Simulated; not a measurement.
## Honeycomb AlN monolayer in a perpendicular field

Wanted: the out-of-plane response of the honeycomb AlN monolayer. A positive field points along +c.

Program: an electronic-structure code. Level of theory: plane-wave DFT, PBE-D3(BJ), built-in PAW. Results are calculated unless marked as measured.

### Step 1. Starting point

The cell holds 2 atoms: 1 N and 1 Al. Its edges and angles: a = 3.130 Å, b = 3.130 Å, c = 31.000 Å, α = 90.0°, β = 90.0°, γ = 120.0°. Vacuum lies along c.

Structure file:

```
N Al
1.0
     3.13000    0.00000    0.00000
    -1.56500    2.71066    0.00000
     0.00000    0.00000   31.00000
N Al
1 1
Cartesian
  1.5650 0.9036 15.5000
  0.0000 1.8071 15.5000
```

### Step 2. Relaxing the slab

The starting cell is a guess, so the in-plane lattice and the atoms are relaxed first, with the slab cut off from its images along the normal.

The input, input.yaml:

```yaml
crystal:
  lattice:
    - [3.13, 0.0, 0.0]
    - [-1.565, 2.7106595138, 0.0]
    - [0.0, 0.0, 31.0]
  atoms:
    - { symbol: "N", position: [0.6666666667, 0.3333333333, 0.5] }
    - { symbol: Al, position: [0.3333333333, 0.6666666667, 0.5] }
  periodic: [true, true, false]
kpoints:
  mp_grid: { grid: [12, 12, 1] }
hamiltonian:
  xc: pbe
  dispersion: d3bj
scf:
  occupations: { method: fermi_dirac, width: 0.05 }
  convergence: { dr2_threshold: 1.0e-09 }
relax:
  f_tol: 0.004
  max_steps: 90
  cell: {}
output:
  write_potential: true
  write_density: true
  volumetric_format: npy
```

Command:

```bash
$ dft run input.yaml --threads 2 --pin off --max-ram 3072MiB --backend cpu --events-out ev --progress --plain --runs-dir out
```

Numbers of over 12 decimals in the logs are rounded to 6 here.

The program printed:

```text
Warning: relax.cell: scf.convergence.dr2_threshold = 1e-9 eV is looser than the 2e-10 eV advised for a relaxation that steers and ends on the stress (1e-10 eV for each atom of the cell: 2). What an SCF threshold leaves in a stress goes as its square root, and in the free energy as the threshold itself, and one threshold admits the most on a small cell: [figures from the program's tests cut] Set scf.convergence.dr2_threshold to 2e-10 eV or tighter. The threshold is an SCF's pass mark: one that does not reach it within its budget of iterations ends unconverged, or closes short of it on a stop that the run arms, and scf.convergence.dr2_threshold's page says what that costs each kind of run
Engine: dft, x86_64-unknown-linux-gnu
Pseudopotentials: kind: paw
Pseudopotential: N, paw, valence charge 5, recommended cutoff 420 eV (normal), N.paw
Pseudopotential: Al, paw, valence charge 3, recommended cutoff 420 eV (normal), Al.paw
Functional definition: PBE
  parameter kappa = 0.804
  parameter beta = 0.066725
  exchange = pbe_x(kappa = kappa, mu = beta*pi^2/3)
  correlation = pbe_c(beta = beta)
Crystal: 2 atoms, lattice volume = 263.015 Å³
Basis set: ecut = 420 eV, 5119 PW (Γ), exchange–correlation on 48×48×432 points (8 copies of the dense FFT grid, shifted against one another)
Bands: 8, of which v1, the nominal top of the filled ones, is band 4 counted from 1 (3 counted from 0)
Symmetry: 12 space group operations
Space group: P-6m2 (ITA 187), of the structure as read, at distance tolerance 6.4e-5 Å
k-points: 19 of 144 (time reversal used)
Non-local potential: N, projectors of the file, l = 0: 2, l = 1: 2, l = 2: 1
Non-local potential: Al, projectors of the file, l = 0: 2, l = 1: 2, l = 2: 1
PAW form: soft (Blöchl's): semilocal exchange-correlation on the pseudo side does not see the compensation charge
PAW one-centre angular grid: N, 110 points (default); XC on 64 Gauss nodes
PAW one-centre angular grid: Al, 110 points (default); XC on 64 Gauss nodes
Initial density: superposition of atomic densities (neutral atoms: chi_scale 0, normalization atom), corrected by the library's trained network
Initial wavefunctions: pseudopotential atomic-orbital guess
Functional: x = pbe(κ = 0.804, μ = 0.219515), c = pbe(β = 0.066725)
SCF iter   1: F=—  HF=-923.414336 eV  |F-HF|=—  |Δ(HF+E_count)|=         —  Δρ=6.65e-4  dr2=9.33e-4  ethr=1.77e-3  ⟨swp⟩=8.4  Hψ=1631  notcnv=0
preconditioner: auto → none  [insulator: Δε(μ)=2.925 eV  Ē_g=11.330 eV  σ=0.050 eV  W_gap=1.00  n_scr=14 (ndim 8)  ℏωp=6.5 eV  f_vac=0.828  D(μ)=0.00/eV (n_scr^D=0)  ε∞_Penn≈1.3]
SCF iter   2: F=—  HF=-923.416132 eV  |F-HF|=—  |Δ(HF+E_count)|=   1.80e-3  Δρ=3.41e-4  dr2=2.41e-4  ethr=1.17e-5  ⟨swp⟩=3.4  Hψ=510  notcnv=0
SCF iter   3: F=—  HF=-923.417283 eV  |F-HF|=—  |Δ(HF+E_count)|=   1.15e-3  Δρ=2.75e-4  dr2=2.28e-4  ethr=3.01e-6  ⟨swp⟩=3.2  Hψ=333  notcnv=0
SCF iter   4: F=—  HF=-923.417322 eV  |F-HF|=—  |Δ(HF+E_count)|=   3.89e-5  Δρ=2.11e-5  dr2=1.33e-6  ethr=2.85e-6  ⟨swp⟩=3.0  Hψ=307  notcnv=0
SCF iter   5: F=—  HF=-923.417232 eV  |F-HF|=—  |Δ(HF+E_count)|=   8.96e-5  Δρ=7.71e-6  dr2=1.46e-7  ethr=1.67e-8  ⟨swp⟩=3.3  Hψ=414  notcnv=0
SCF iter   6: F=—  HF=-923.417233 eV  |F-HF|=—  |Δ(HF+E_count)|=   3.46e-7  Δρ=2.63e-6  dr2=2.17e-8  ethr=1.83e-9  ⟨swp⟩=2.9  Hψ=266  notcnv=0
SCF iter   7: F=-923.417233 eV  HF=-923.417233 eV  |F-HF|=6.33e-10  |Δ(HF+E_count)|=   1.28e-8  Δρ=2.70e-7  dr2=2.63e-10  ethr=1.25e-11  ⟨swp⟩=8.9  Hψ=1043  notcnv=0
SCF 1 converged in 7 iterations: F = -923.417233 eV  dr2 = 2.63e-10
  greatest PAW one-centre occupation: 0.790 electrons in one spin orbital (limit 2), on the N atom at site 0 (counted from 0), in its partial waves of l = 0
relax step   1: F+E_penalty+E_count = -923.41723283 eV  Δ(F+E_penalty+E_count) = +0.000e0 eV  max|allowed force component| = 1.203e-16 eV/Å  Δτ_max = 0.0000 Å  P = -0.565 N/m  Ω = 263.015 Å³  fix = [c, alpha, beta]  reactions: c -0.000 N/m  (7 SCF iters, accepted)
Crystal: 2 atoms, lattice volume = 262.390 Å³
Basis set: ecut = 420 eV, 5095 PW (Γ), exchange–correlation on 48×48×432 points (8 copies of the dense FFT grid, shifted against one another)
Initial density: handed on by an earlier stage of this run
Initial wavefunctions: those handed on with the density
iter 1 solved again at ethr=3.28e-6 eV; its pass at ethr=3.10e-3 eV (dr2=2.62e-4 eV) is discarded
SCF iter   1: F=—  HF=-923.418119 eV  |F-HF|=—  |Δ(HF+E_count)|=         —  Δρ=2.68e-4  dr2=2.58e-4  ethr=3.28e-6  ⟨swp⟩=1.4  Hψ=1151  notcnv=0
preconditioner: auto → none  [insulator: Δε(μ)=2.921 eV  Ē_g=11.442 eV  σ=0.050 eV  W_gap=1.00  n_scr=14 (ndim 8)  ℏωp=6.5 eV  f_vac=0.835  D(μ)=0.00/eV (n_scr^D=0)  ε∞_Penn≈1.3]
SCF iter   2: F=—  HF=-923.418068 eV  |F-HF|=—  |Δ(HF+E_count)|=   5.08e-5  Δρ=1.96e-4  dr2=8.80e-5  ethr=3.22e-6  ⟨swp⟩=2.0  Hψ=248  notcnv=0
SCF iter   3: F=—  HF=-923.417937 eV  |F-HF|=—  |Δ(HF+E_count)|=   1.31e-4  Δρ=3.23e-5  dr2=2.06e-6  ethr=1.10e-6  ⟨swp⟩=3.1  Hψ=276  notcnv=0
SCF iter   4: F=—  HF=-923.417938 eV  |F-HF|=—  |Δ(HF+E_count)|=   1.32e-6  Δρ=5.74e-6  dr2=6.56e-8  ethr=2.57e-8  ⟨swp⟩=2.5  Hψ=248  notcnv=0
SCF iter   5: F=—  HF=-923.417939 eV  |F-HF|=—  |Δ(HF+E_count)|=   6.21e-7  Δρ=1.49e-6  dr2=6.94e-9  ethr=8.20e-10  ⟨swp⟩=2.9  Hψ=280  notcnv=0
SCF iter   6: F=-923.417939 eV  HF=-923.417939 eV  |F-HF|=2.98e-10  |Δ(HF+E_count)|=   1.59e-9  Δρ=3.73e-7  dr2=3.92e-10  ethr=1.25e-11  ⟨swp⟩=9.5  Hψ=825  notcnv=0
SCF 2 converged in 6 iterations: F = -923.417939 eV  dr2 = 3.92e-10
relax step   2: F+E_penalty+E_count = -923.41793911 eV  Δ(F+E_penalty+E_count) = -7.063e-4 eV  max|allowed force component| = 1.110e-16 eV/Å  Δτ_max = 0.0000 Å  P = -0.317 N/m  Ω = 262.390 Å³  energy of the carried Pulay correction = +1.505e-4 eV  fix = [c, alpha, beta]  reactions: c -0.000 N/m  (6 SCF iters, accepted)
Crystal: 2 atoms, lattice volume = 261.593 Å³
Basis set: ecut = 420 eV, 5071 PW (Γ), exchange–correlation on 48×48×432 points (8 copies of the dense FFT grid, shifted against one another)
iter 1 solved again at ethr=5.37e-6 eV; its pass at ethr=3.10e-3 eV (dr2=4.30e-4 eV) is discarded
SCF iter   1: F=—  HF=-923.418614 eV  |F-HF|=—  |Δ(HF+E_count)|=         —  Δρ=3.44e-4  dr2=4.22e-4  ethr=5.37e-6  ⟨swp⟩=1.4  Hψ=1155  notcnv=0
preconditioner: auto → none  [insulator: Δε(μ)=2.938 eV  Ē_g=11.462 eV  σ=0.050 eV  W_gap=1.00  n_scr=14 (ndim 8)  ℏωp=6.5 eV  f_vac=0.835  D(μ)=0.00/eV (n_scr^D=0)  ε∞_Penn≈1.3]
SCF iter   2: F=—  HF=-923.418529 eV  |F-HF|=—  |Δ(HF+E_count)|=   8.44e-5  Δρ=2.51e-4  dr2=1.43e-4  ethr=5.28e-6  ⟨swp⟩=2.0  Hψ=236  notcnv=0
SCF iter   3: F=—  HF=-923.418492 eV  |F-HF|=—  |Δ(HF+E_count)|=   3.74e-5  Δρ=4.18e-5  dr2=3.43e-6  ethr=1.79e-6  ⟨swp⟩=3.1  Hψ=271  notcnv=0
SCF iter   4: F=—  HF=-923.418381 eV  |F-HF|=—  |Δ(HF+E_count)|=   1.10e-4  Δρ=8.01e-6  dr2=1.31e-7  ethr=4.29e-8  ⟨swp⟩=2.5  Hψ=252  notcnv=0
SCF iter   5: F=—  HF=-923.418384 eV  |F-HF|=—  |Δ(HF+E_count)|=   2.58e-6  Δρ=1.68e-6  dr2=8.78e-9  ethr=1.64e-9  ⟨swp⟩=2.9  Hψ=269  notcnv=0
SCF iter   6: F=-923.418384 eV  HF=-923.418384 eV  |F-HF|=2.96e-10  |Δ(HF+E_count)|=   1.80e-9  Δρ=3.83e-7  dr2=4.06e-10  ethr=1.25e-11  ⟨swp⟩=10.0  Hψ=889  notcnv=0
SCF 3 converged in 6 iterations: F = -923.418384 eV  dr2 = 4.06e-10
relax step   3: F+E_penalty+E_count = -923.41838403 eV  Δ(F+E_penalty+E_count) = -4.449e-4 eV  max|allowed force component| = 1.018e-16 eV/Å  Δτ_max = 0.0000 Å  P = +0.004 N/m  Ω = 261.593 Å³  energy of the carried Pulay correction = +3.430e-4 eV  fix = [c, alpha, beta]  reactions: c +0.000 N/m  (6 SCF iters, accepted)
Initial wavefunctions: pseudopotential atomic-orbital guess (no wavefunctions were taken with the density)
iter 1 solved again at ethr=2.21e-7 eV; its pass at ethr=3.10e-3 eV (dr2=1.76e-5 eV) is discarded
SCF iter   1: F=—  HF=-923.418147 eV  |F-HF|=—  |Δ(HF+E_count)|=         —  Δρ=8.87e-6  dr2=2.70e-8  ethr=2.21e-7  ⟨swp⟩=5.2  Hψ=2325  notcnv=0
preconditioner: auto → none  [insulator: Δε(μ)=2.921 eV  Ē_g=11.438 eV  σ=0.050 eV  W_gap=1.00  n_scr=14 (ndim 8)  ℏωp=6.5 eV  f_vac=0.835  D(μ)=0.00/eV (n_scr^D=0)  ε∞_Penn≈1.3]
SCF iter   2: F=—  HF=-923.418042 eV  |F-HF|=—  |Δ(HF+E_count)|=   1.05e-4  Δρ=4.55e-6  dr2=8.23e-9  ethr=3.37e-10  ⟨swp⟩=3.3  Hψ=308  notcnv=0
SCF iter   3: F=—  HF=-923.418042 eV  |F-HF|=—  |Δ(HF+E_count)|=   3.03e-8  Δρ=1.71e-6  dr2=4.08e-9  ethr=1.03e-10  ⟨swp⟩=2.3  Hψ=234  notcnv=0
SCF iter   4: F=-923.418042 eV  HF=-923.418042 eV  |F-HF|=2.06e-11  |Δ(HF+E_count)|=   1.63e-9  Δρ=2.94e-7  dr2=1.19e-10  ethr=1.25e-11  ⟨swp⟩=11.4  Hψ=1308  notcnv=0
SCF 4 converged in 4 iterations: F = -923.418042 eV  dr2 = 1.19e-10
relax step   4: F+E_penalty+E_count = -923.41804232 eV  Δ(F+E_penalty+E_count) = +3.417e-4 eV  max|allowed force component| = 3.701e-17 eV/Å  Δτ_max = 0.0000 Å  P = -0.005 N/m  Ω = 261.593 Å³  fix = [c, alpha, beta]  reactions: c -0.000 N/m  stress off target by 5.24e-3 N/m on what of the cell is left free  SCF on the basis re-selected at this cell (its energy is not comparable with the rows above)  (4 SCF iters)
basis re-selected at this cell: Δ(F+E_penalty+E_count) = +3.417e-4 eV, ΔP = -0.009 N/m vs the last step (what re-selecting the basis moved, of the pressure what is left beyond the Pulay correction that the steps carried, after the strain that the cell walked since its last selection, with what the two solves' SCF thresholds leave and, on support functions, any second-order correction that the steps lacked; it is no m [...]
WARN: The output density's exchange-correlation potential varies sharply where the density is thin. Do not read a vacuum level from v_tot or v_xc, or from such a field of the output density. On a cell that repeats whose density bears no net charge and no dipole along the vacuum's axis use v_es (v_loc + v_h of the components); under efield.dipole_correction with no amplitude use v_es + v_field, which holds any externa [...]
SCF converged after 4 iterations
Free energy (F): -923.418042 eV
Harris-Foulkes:  -923.418042 eV  (|F-HF|=2.06e-11)
Internal energy: -923.418042 eV  (E = F + TS)
E sigma→0 (E₀):  -923.418042 eV
Fermi energy:    -3.824909 eV
--- Per-component energies (eV) ---
  E_band       = -80.326634
  E_kinetic    = 155.937164
  E_local      = -5160.014249  (includes V_loc(G=0)·N_el)
  E_nonlocal   = 56.030998
  E_hartree    = 2498.275926
  E_xc         = -100.115091
  E_vxc        = -105.526887  (∫ρ·V_xc dr)
  E_paw        = -595.214612  (= ΣΔE_a)
  E_vpaw       = -23.305419  (= ΣTr[D̂ρ^β])
  E_aug_tail   = 0.000095  (compensation charges beyond the density's cutoff)
  E_ewald      = 2221.866575
  E_disp       = -0.184848  (pairwise vdW)
  E_smearing   = -0.000000  (= −TS)
  E_closure    = -0.000000  (closes the sum)
  Σ components = -923.418042   (vs F -923.418042, Δ=0.00e0)
--- Forces (eV/Å), atoms counted from 1 ---
  atom   1  N      0.00000000     0.00000000     0.00000000
  atom   2  Al     0.00000000    -0.00000000    -0.00000000
  max |Σ_I F_I| component: 1.85e-17 eV/Å
--- 2D stress c σ (N/m, compression-positive) ---
       -0.005244       0.000000       0.000000
        0.000000      -0.005244       0.000000
        0.000000       0.000000       0.000000
  P = ½ c Tr σ = -0.0052 N/m
--- Band table (eV; the first three rows and the last of 19) ---
  k-point 0: bands = ["-19.0066", "-7.5804", "-6.0299", "-6.0299", "-2.3993", "-0.4530 (-0.4535°)", "0.0719", "0.3010"]
  k-point 1: bands = ["-18.9319", "-7.4852", "-6.4124", "-6.0855", "-2.1399", "-0.3388 (-0.3391°)", "0.2265", "0.4362"]
  k-point 2: bands = ["-18.7179", "-7.2936", "-7.2081", "-6.2320", "-1.5441", "-0.0218 (-0.0219°)", "0.6736", "0.8376"]
  k-point 18: bands = ["-17.4246", "-9.1451", "-8.9254", "-5.3203", "0.7360", "2.7977", "2.9920", "3.8468"]
  ° read free of the cell's end (the report's vacuum.weakly_bound_levels)
--- Relaxed structure (3 steps of the walk, 3 accepted, 1 SCFs on fresh bases) ---
  F+E_penalty+E_count = -923.41804232 eV   max|allowed force component| = 3.701e-17 eV/Å   (the final SCF, on the basis selected at the relaxed cell)
  cell:  # Å, volume = 261.5931 Å³
    - [3.121526, 0, 0.0]
    - [-1.560763, 2.703321, 0.0]
    - [0.0, 0.0, 31.0]
  atoms:
    - { symbol: N, position: [0.666667, 0.333333, 0.5] }
    - { symbol: Al, position: [0.333333, 0.666667, 0.5] }
```

Run time: 5.2 s. Hardware: 2 threads of AMD EPYC 9R14 (Zen 4), shared host; peak memory 0.51 GiB.

Relaxation path:

```csv
step,energy less that of the first step (eV),largest force component (eV/Å),volume (Å³)
1,0.0000,0.0000,263.02
2,-0.0007,0.0000,262.39
3,-0.0012,0.0000,261.59
4*,-0.0008,0.0000,261.59
```

Relaxation steps marked * repeat the geometry before them on a plane-wave basis chosen anew for their cell, so energy and pressure can jump there.

Forces are held to the 12 operations that the run works with; a distortion that breaks them can't arise in this run.

```csv
cell as run,before,after,change
a (Å),3.130,3.122,-0.3 %
b (Å),3.130,3.122,-0.3 %
```

The relaxed structure:

```xyz
2
Lattice="3.1215 0.0000 0.0000 -1.5608 2.7033 0.0000 0.0000 0.0000 31.0000" Properties=species:S:1:pos:R:3
N     1.5608    0.9011   15.5000
Al    0.0000    1.8022   15.5000
```

This step gave:

| Item | Value |
| --- | --- |
| gap on the k-mesh | 2.921 eV |

The lattice constant a goes from 3.130 to 3.122 Å.

(Continued in part 2 of 2.)

[Logs are printed without paths, hosts, clocks, repeated set-up lines and the standing remarks that a program may print on its own settings, such as how far it seeks lower states.]

[Hosts, paths, dates, database ids (printed as entryN), source tags and the programs' standing remarks are cut or masked in the printed files.]

[Maps of the electrostatic potential energy from the program leave out the sawtooth potential of an applied field or a dipole correction, so their vacuum need not be flat; planar profiles and work functions include it.]
